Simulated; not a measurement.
# The valence band of LiH3C2O5 as photoemission sees it

Aim: the valence spectrum of LiH3C2O5 from He I to hard X-rays, and which orbitals make each feature.

Method: DFT, r2SCAN, plane-wave PAW, default files, scalar-relativistic, in the first sound run; inputs show where later runs differ.

**1. The structure**

The cell holds 11 atoms: 5 O, 2 C, 1 Li and 3 H. Its edges and angles: a = 3.606 Å, b = 5.191 Å, c = 6.161 Å, α = 79.1°, β = 85.0°, γ = 77.6°.

**2. Self-consistent run, DOS and bands**

The base run gives the projected DOS, from which the spectra are built. The DOS is taken on a denser mesh than the density.

Contents of input.yaml:

```yaml
crystal:
  lattice:
    - [3.6059955051, 0.0, 0.0]
    - [1.1142282637, 5.0702587829, 0.0]
    - [0.5422342638, 1.0696635932, 6.0428069722]
  atoms:
    - { symbol: O, position: [0.366206, 0.353153, 0.257008] }
    - { symbol: O, position: [0.412413, 0.567515, 0.818699] }
    - { symbol: O, position: [0.175288, 0.775558, 0.488634] }
    - { symbol: O, position: [0.797919, 0.186157, 0.658922] }
    - { symbol: O, position: [0.007508, 0.997656, 0.002023] }
    - { symbol: C, position: [0.210602, 0.759909, 0.691548] }
    - { symbol: C, position: [0.992335, 0.99668, 0.803537] }
    - { symbol: Li, position: [0.929865, 0.134397, 0.298834] }
    - { symbol: H, position: [0.364687, 0.453553, 0.102952] }
    - { symbol: H, position: [0.309519, 0.496367, 0.349117] }
    - { symbol: H, position: [0.632867, 0.352915, 0.730856] }
kpoints:
  mp_grid: { grid: [6, 6, 4] }
  band_path:
    path:
      - [[0.0, 0.0, 0.0], [-0.5, 0.0, 0.0]]
      - [[0.0, 0.0, -0.5], [0.0, 0.0, 0.0], [0.0, -0.5, 0.0]]
      - [[-0.5, -0.5, -0.5], [0.0, 0.0, 0.0], [0.0, -0.5, -0.5]]
      - [[-0.5, -0.5, 0.0], [0.0, 0.0, 0.0], [-0.5, 0.0, -0.5]]
    npoints: 12
scf:
  occupations: { method: fermi_dirac, width: 0.02 }
  n_extra_bands: 26
hamiltonian:
  xc: r2scan
  pseudopotentials: { kind: paw }
output:
  forces: true
  stress: true
  dos:
    projected: true
    de: 0.05
    e_range: [-36, 12]
    nscf_kmesh: { grid: [12, 8, 8] }
  fatbands: true
```

Launch:

```sh
dft run input.yaml --threads 2 --pin off --max-ram 4096MiB --backend cpu --events-out ev --progress --plain --runs-dir out
```

Numbers of over 12 decimals in the logs are rounded to 6 here.

Log:

```text
scf.n_extra_bands = 26 over 22 filled bands (N_el = 44.0): the run solves 48 bands
Engine: dft, aarch64-unknown-linux-gnu
Pseudopotentials: kind: paw
Pseudopotential: O, paw, valence charge 6, recommended cutoff 500 eV (meta_gga), O.paw
Pseudopotential: C, paw, valence charge 4, recommended cutoff 500 eV (meta_gga), C.paw
Pseudopotential: Li, paw, valence charge 3, recommended cutoff 500 eV (meta_gga), Li.paw
Pseudopotential: H, paw, valence charge 1, recommended cutoff 500 eV (meta_gga), H.paw
Functional definition: r2SCAN
  parameter k0 = 0.174
  parameter k1 = 0.065
  parameter a1 = 4.9479
  exchange = r2scan_x(k0 = k0, k1 = k1, a1 = a1)
  correlation = r2scan_c
Crystal: 11 atoms, lattice volume = 110.483 Å³
Basis set: ecut = 500 eV, 2819 PW (Γ), exchange–correlation on 108×160×180 points (64 copies of the dense FFT grid, shifted against one another)
Bands: 48, of which v1, the nominal top of the filled ones, is band 22 counted from 1 (21 counted from 0)
Symmetry: 1 space group operations
Space group: P1 (ITA 1), of the structure as read, at distance tolerance 4.8e-5 Å
k-points: 76 of 144 (time reversal used)
Non-local potential: O, projectors of the file, l = 0: 2, l = 1: 2, l = 2: 1
Non-local potential: C, projectors of the file, l = 0: 2, l = 1: 2, l = 2: 1
Non-local potential: Li, projectors of the file, l = 0: 3, l = 1: 2, l = 2: 1
Non-local potential: H, projectors of the file, l = 0: 2, l = 1: 1
PAW form: soft (Blöchl's): semilocal exchange-correlation on the pseudo side does not see the compensation charge
PAW frozen core: O, regenerated for the run's functional (the file was generated under x = pbe(κ = 0.804, μ = 0.219515), c = pbe(β = 0.066725))
PAW frozen core: C, regenerated for the run's functional (the file was generated under x = pbe(κ = 0.804, μ = 0.219515), c = pbe(β = 0.066725))
PAW one-centre angular grid: O, 302 points (default); XC on 160 Gauss nodes
PAW one-centre angular grid: C, 302 points (default); XC on 239 of its mesh's 2573 points in the sphere
PAW one-centre angular grid: Li, 302 points (default); XC on 327 of its mesh's 2665 points in the sphere
PAW one-centre angular grid: H, 302 points (default); XC on 160 Gauss nodes
Initial density: superposition of atomic densities (neutral atoms: chi_scale 0, normalization atom), corrected by the library's trained network
Initial wavefunctions: pseudopotential atomic-orbital guess
Functional: x = r2scan, c = r2scan; τ floored in thin density (d = 2e-4 eV/Å³)
SCF iter   1: F=—  HF=-3600.442667 eV  |F-HF|=—  |Δ(HF+E_count)|=         —  Δρ=9.17e-3  dr2=1.17e-1  dr2_τ=9.06e-1  ethr=1.77e-3  ⟨swp⟩=6.0  Hψ=17911  notcnv=0  defer=512
preconditioner: auto → Resta (q_TF=auto, 2.340 Å⁻¹)  ε∞=2.0  [insulator: Δε(μ)=3.824 eV  Ē_g=23.044 eV  σ=0.020 eV  W_gap=1.00  n_scr=22 (ndim 8)  ℏωp=22.9 eV  f_vac=0.161  D(μ)=0.00/eV (n_scr^D=0)  ε∞_Penn≈2.0]
SCF iter   2: F=—  HF=-3600.473709 eV  |F-HF|=—  |Δ(HF+E_count)|=   3.10e-2  Δρ=4.69e-3  dr2=1.03e-2  dr2_τ=4.39e-3  ethr=2.66e-4  ⟨swp⟩=2.0  Hψ=6025  notcnv=0  defer=1581
SCF iter   3: F=—  HF=-3600.474170 eV  |F-HF|=—  |Δ(HF+E_count)|=   4.61e-4  Δρ=2.03e-3  dr2=2.68e-3  dr2_τ=3.22e-4  ethr=2.34e-5  ⟨swp⟩=2.0  Hψ=3886  notcnv=0  defer=1581
SCF iter   4: F=—  HF=-3600.474218 eV  |F-HF|=—  |Δ(HF+E_count)|=   4.81e-5  Δρ=8.23e-4  dr2=6.28e-4  dr2_τ=9.32e-5  ethr=6.10e-6  ⟨swp⟩=2.0  Hψ=3906  notcnv=0  defer=1581
SCF iter   5: F=—  HF=-3600.474188 eV  |F-HF|=—  |Δ(HF+E_count)|=   2.95e-5  Δρ=2.66e-4  dr2=6.47e-5  dr2_τ=1.13e-5  ethr=1.43e-6  ⟨swp⟩=2.0  Hψ=3511  notcnv=0  defer=1581
SCF iter   6: F=—  HF=-3600.474201 eV  |F-HF|=—  |Δ(HF+E_count)|=   1.30e-5  Δρ=6.94e-5  dr2=4.53e-6  dr2_τ=4.54e-7  ethr=1.47e-7  ⟨swp⟩=2.0  Hψ=3207  notcnv=0  defer=1581
SCF iter   7: F=—  HF=-3600.474206 eV  |F-HF|=—  |Δ(HF+E_count)|=   4.39e-6  Δρ=4.21e-5  dr2=1.31e-6  dr2_τ=2.31e-7  ethr=1.03e-8  ⟨swp⟩=2.0  Hψ=3736  notcnv=0  defer=1581
SCF iter   8: F=-3600.474205 eV  HF=-3600.474205 eV  |F-HF|=7.29e-9  |Δ(HF+E_count)|=   8.45e-8  Δρ=7.69e-6  dr2=5.48e-8  dr2_τ=7.58e-9  ethr=2.27e-10  ⟨swp⟩=12.2  Hψ=23808  notcnv=0
SCF 1 converged in 8 iterations: F = -3600.474205 eV  dr2 = 5.48e-8
  greatest PAW one-centre occupation: 0.999 electrons in one spin orbital (limit 2), on the Li atom at site 7 (counted from 0), in its partial waves of l = 0
NSCF: frozen V_eff on 88 k-points
NSCF: frozen V_eff on 388 k-points
SCF converged after 8 iterations
Free energy (F): -3600.474205 eV
Harris-Foulkes:  -3600.474205 eV  (|F-HF|=7.29e-9)
Internal energy: -3600.474205 eV  (E = F + TS)
E sigma→0 (E₀):  -3600.474205 eV
Fermi energy:    1.966172 eV
--- Per-component energies (eV) ---
  E_band       = -430.219024
  E_kinetic    = 1119.485090
  E_local      = -3107.467351  (includes V_loc(G=0)·N_el)
  E_nonlocal   = 263.232335
  E_hartree    = 1086.713930
  E_xc         = -492.801530
  E_vxc        = -708.255325  (∫ρ·V_xc dr)
  E_paw        = -1026.406458  (= ΣΔE_a)
  E_vpaw       = -218.038439  (= ΣTr[D̂ρ^β])
  E_aug_tail   = 0.003934  (compensation charges beyond the density's cutoff)
  E_vtau       = 47.389391  (kinetic-family band-sum trace: ∫τ·v_τ [+ j·A + Jᵃ·Aᵃ] dr)
  E_ewald      = -1443.024904
  E_core_change = -0.209252  (= ΣΔE_core)
  E_smearing   = -0.000000  (= −TS)
  E_closure    = -0.000000  (closes the sum)
  Σ components = -3600.474205   (vs F -3600.474205, Δ=0.00e0)
--- Forces (eV/Å), atoms counted from 1 ---
  atom   1  O      0.00376774     0.53344752    -0.15315240
  atom   2  O     -0.34873478     0.56689722    -0.49521244
  atom   3  O      0.11573341     0.17153108     0.83729969
  atom   4  O      0.15941917    -0.10520068     0.56753836
  atom   5  O     -0.13282795    -0.14958564    -1.07656348
  atom   6  C      0.20766810    -0.54875430    -0.25085496
  atom   7  C     -0.07782694     0.42425980     0.56835712
  atom   8  Li     0.01414804    -0.02946591     0.01562650
  atom   9  H     -0.02944932    -0.15555821     0.49571767
  atom  10  H     -0.02294000    -0.43144846    -0.33853836
  atom  11  H      0.11106040    -0.27616254    -0.17006761
  max |Σ_I F_I| component: 1.50e-4 eV/Å
--- Stress (GPa, compression-positive) ---
       -2.579797       0.931657      -1.143282
        0.931650      -4.028546       0.248479
       -1.143292       0.248502      -6.718444
  P = ⅓ Tr σ = -4.4423 GPa (-44.423 kbar)
--- Band table (eV; the first three rows and the last of 76) ---
  k-point 0: bands = [... 18 lower, -1.2717, -1.1398, -1.1154, -0.2529, 3.9034, 6.7086, 7.8855, 10.2254, ... 22 higher]
  k-point 1: bands = [... 18 lower, -1.3270, -1.1946, -1.1048, -0.1721, 3.9324, 6.9993, 7.8376, 8.9504, ... 22 higher]
  k-point 2: bands = [... 18 lower, -1.4402, -1.2287, -1.0641, -0.0947, 3.9615, 7.5844, 7.7856, 8.0404, ... 22 higher]
  k-point 75: bands = [... 18 lower, -1.4722, -1.3023, -1.1944, -0.1315, 4.0040, 7.7993, 10.0148, 10.3464, ... 22 higher]
```

Elapsed: 3.6 min, on 2 threads of Arm Neoverse V2, shared host; peak memory 1.4 GiB; 7.2 min of CPU time.

Numbers from this step:

```
free energy                                    : -3600.4742 eV
Fermi energy                                   : 1.966 eV
symmetry operations                            : 1
pressure                                       : -4.442 GPa
gap on the k-mesh                              : 3.745 eV
zero of energy                                 : valence-band maximum
share of occupied states in no projected shell : 0.0087 of the occupied states in the window
gap on the path                                : 3.745 eV
least direct gap on the path                   : 3.979 eV
valence top on path                            : 0 eV
```

The electronic bands at the labelled points (eV, zero at the valence-band maximum; v1 is the highest filled band, c1 the lowest empty one):

```
    point     v4     v3     v2     v1    c1
        Γ  -1.36  -1.23  -1.20  -0.34  3.82
  halfway  -1.46  -1.25  -0.96  -0.20  4.00
        X  -1.52  -1.28  -0.53  -0.05  4.13
jump to Y  -1.53  -1.32  -1.15  -0.18  3.87
  halfway  -1.42  -1.28  -1.19  -0.26  3.85
        Γ  -1.36  -1.23  -1.20  -0.34  3.82
  halfway  -1.32  -1.17  -0.96  -0.19  3.89
        Z  -1.31  -1.11  -0.53   0.00  3.98
jump to R  -1.56  -1.39  -1.28  -0.22  3.92
  halfway  -1.56  -1.32  -1.25  -0.23  3.91
        Γ  -1.36  -1.23  -1.20  -0.34  3.82
  halfway  -1.30  -1.13  -0.93  -0.13  3.92
        T  -1.23  -1.09  -0.49  -0.11  4.03
jump to U  -1.81  -1.34  -1.29  -0.25  3.75
  halfway  -1.63  -1.31  -1.24  -0.29  3.82
        Γ  -1.36  -1.23  -1.20  -0.34  3.82
  halfway  -1.55  -1.22  -0.97  -0.23  4.08
        V  -1.69  -1.19  -0.49  -0.11  4.26
```

Of the projections kept (O s, O p, C s, C p, H s, not projected), the largest for each band there; the rest of the weight can lie on other orbitals:

```
point        v4        v3        v2        v1        c1
    Γ  O p 0.98  O p 0.99  O p 0.97  O p 0.90  C p 0.50
    X  O p 0.96  O p 0.99  O p 0.96  O p 0.86  O p 0.52
    Y  O p 0.93  O p 0.99  O p 0.98  O p 0.92  C p 0.50
    Γ  O p 0.98  O p 0.99  O p 0.97  O p 0.90  C p 0.50
    Z  O p 0.99  O p 0.99  O p 0.96  O p 0.86  C p 0.49
    R  O p 0.96  O p 0.94  O p 0.99  O p 0.92  O p 0.50
```

The DOS has structure finer than the step of the table below, so its rows give means over 2 eV, whole bins alone (the curve runs from -24.3 to 13.9 eV). Peaks (eV: height): total -20.4: 11.3, -19.8: 11.1, -1.7: 12.7, -1.2: 13.4; O 2p -3.8: 5.48, -1.7: 12.0, -1.2: 13.1, -0.1: 8.37; C 2p -20.4: 3.09, -19.5: 1.60, 4.0: 3.20, 7.8: 3.79; O 2s -22.7: 4.31, -20.4: 7.22, -19.8: 7.78, -19.5: 6.30; H 1s -19.8: 1.84, -19.5: 0.572, -7.0: 1.51, 13.6: 1.00.

* holds the states left over by the projection beside any projected weight of its own. DOS against E, zero at the valence-band maximum; means over each step; 7 of 8 lines; values in states/eV/cell:

```
E (eV)   total     O 2p     C 2p     O 2s     H 1s    C 2s   Li 2p*
   -22    2.00    0.153    0.121     1.15   0.0674   0.474        0
   -20    3.00   0.0772    0.536     2.07    0.261  0.0186        0
   -18       0        0        0        0        0       0        0
   -16       0        0        0        0        0       0        0
   -14       0        0        0        0        0       0        0
   -12   0.769    0.219    0.233   0.0961   0.0512   0.157   0.0111
   -10   0.357    0.126   0.0944   0.0456   0.0283  0.0574  0.00448
    -8    1.74     1.03    0.222    0.138    0.250  0.0718   0.0197
    -6    3.98     2.49    0.789    0.417    0.152  0.0433   0.0555
    -4    3.09     2.36    0.406    0.173   0.0815  0.0125   0.0324
    -2    4.53     4.32   0.0840   0.0222   0.0140  0.0214   0.0423
     0    1.54     1.40   0.0649  0.00400  0.00930  0.0381   0.0174
     2       0        0        0        0        0       0        0
     4    1.00    0.487    0.466  0.00153  0.00227  3.3e-4   0.0408
     6  0.0486  0.00168  0.00208  0.00947  0.00660  7.6e-4  0.00612
     8    1.93    0.332    0.675    0.128    0.201  0.0468    0.327
    10    2.23    0.133    0.143    0.160    0.336   0.184     1.11
    12    3.53    0.256    0.312    0.131    0.433   0.304     2.00
```

Simulated valence spectra by photon energy, shown to 13 eV, since a deeper line would dwarf them at some energies; the 100 % can be that line's tail at the edge; this run's widths, added to any smearing of the DOS itself: Gaussian 0.15 eV, Lorentzian 0.2 eV. Intensity against binding energy, zero at the valence-band maximum; values in % of the maximum within 13 eV:

```
binding energy (eV)  60 eV  1486.7 eV  8047.8 eV  9251.7 eV
                 -1   1.38       1.04      0.508      0.488
                  0   28.6       19.2       7.36       6.91
                  1   47.7       29.4       9.36       8.63
                  2   68.6       43.4       15.0       14.0
                  3   23.3       29.0       23.4       23.2
                  4   51.4       49.9       34.5       34.0
                  5   32.4       45.2       39.5       39.3
                  6   38.5       63.6       59.4       59.2
                  7   32.8       37.0       28.7       28.4
                  8   10.2       22.9       22.9       22.9
                  9   9.89       17.9       16.6       16.5
                 10  0.901       2.23       2.26       2.26
                 11   10.2       37.5       40.5       40.6
                 12   1.92       6.14       6.46       6.46
```

Maxima picked by a test of local sharpness, so broad peaks and shoulders can be missing; peaks within 0.45 eV of a curve's cut are left out. Valence peaks, by row, the first 40 of 56 rows:

```
photon energy (eV)  binding energy (eV)  height (% of the maximum within 13 eV)  main shell  its share (%)
                60                22.72                                   23.53        O 2s          54.71
                60                20.42                                   25.22        O 2s          68.28
                60                19.77                                   27.21        O 2s          79.92
                60                19.57                                   26.02        O 2s          77.71
                60                7.121                                   40.59        O 2p          87.19
                60                6.521                                   47.05        O 2p             83
                60                6.121                                   40.42        O 2p           82.5
                60                5.171                                    42.5        O 2p          84.45
                60                3.921                                   53.18        O 2p          89.64
                60                3.271                                   38.79        O 2p          93.26
                60                1.821                                     100        O 2p          98.34
                60                1.271                                   96.82        O 2p           99.3
                60               0.6208                                    28.9        O 2p          98.04
                60               0.1708                                   53.17        O 2p          96.56
              1487                22.72                                   280.8        O 2s          85.05
              1487                21.77                                   252.5        O 2s          89.41
              1487                20.42                                   324.5        O 2s          98.45
              1487                19.77                                   406.1        O 2s          99.34
              1487                19.57                                   377.6        O 2s          99.35
              1487                11.57                                   44.17        O 2s          56.71
              1487                10.97                                   38.43        O 2s          63.22
              1487                7.121                                   42.91        O 2s          48.42
              1487                6.521                                     100        O 2s          73.48
              1487                5.171                                   61.04        O 2s          64.34
              1487                3.871                                   52.49        O 2p             51
              1487                3.271                                   49.31        O 2s          56.47
              1487                1.821                                   62.16        O 2p           89.5
              1487                1.271                                    58.1        O 2p          93.63
              8048                22.72                                   335.9        O 2s          88.11
              8048                21.77                                   304.7        O 2s          91.83
              8048                20.42                                     399        O 2s          99.22
              8048                19.77                                   501.2        O 2s          99.74
              8048                19.57                                   465.8        O 2s          99.79
              8048                11.57                                   46.39        O 2s          66.91
              8048                10.97                                   41.56        O 2s          72.45
              8048                7.671                                   33.97        O 2s          85.39
              8048                7.121                                   31.88        O 2s          80.75
              8048                6.521                                     100        O 2s          91.06
              8048                5.171                                   54.07        O 2s          90.01
              8048                3.821                                    37.2        O 2s          80.88
```

(Part 1 of 3 ends here.)

[Logs are printed without paths, hosts, clocks, repeated set-up lines and the standing remarks that a program may print on its own settings, such as how far it seeks lower states.]

[Hosts, paths, dates, database ids (printed as entryN), source tags and the programs' standing remarks are cut or masked in the printed files.]

[Maps of the electrostatic potential energy from the program leave out the sawtooth potential of an applied field or a dipole correction, so their vacuum need not be flat; work functions include it.]

[Peak lists hold at most the 14 tallest peaks of each spectrum; further lines can be left out.]
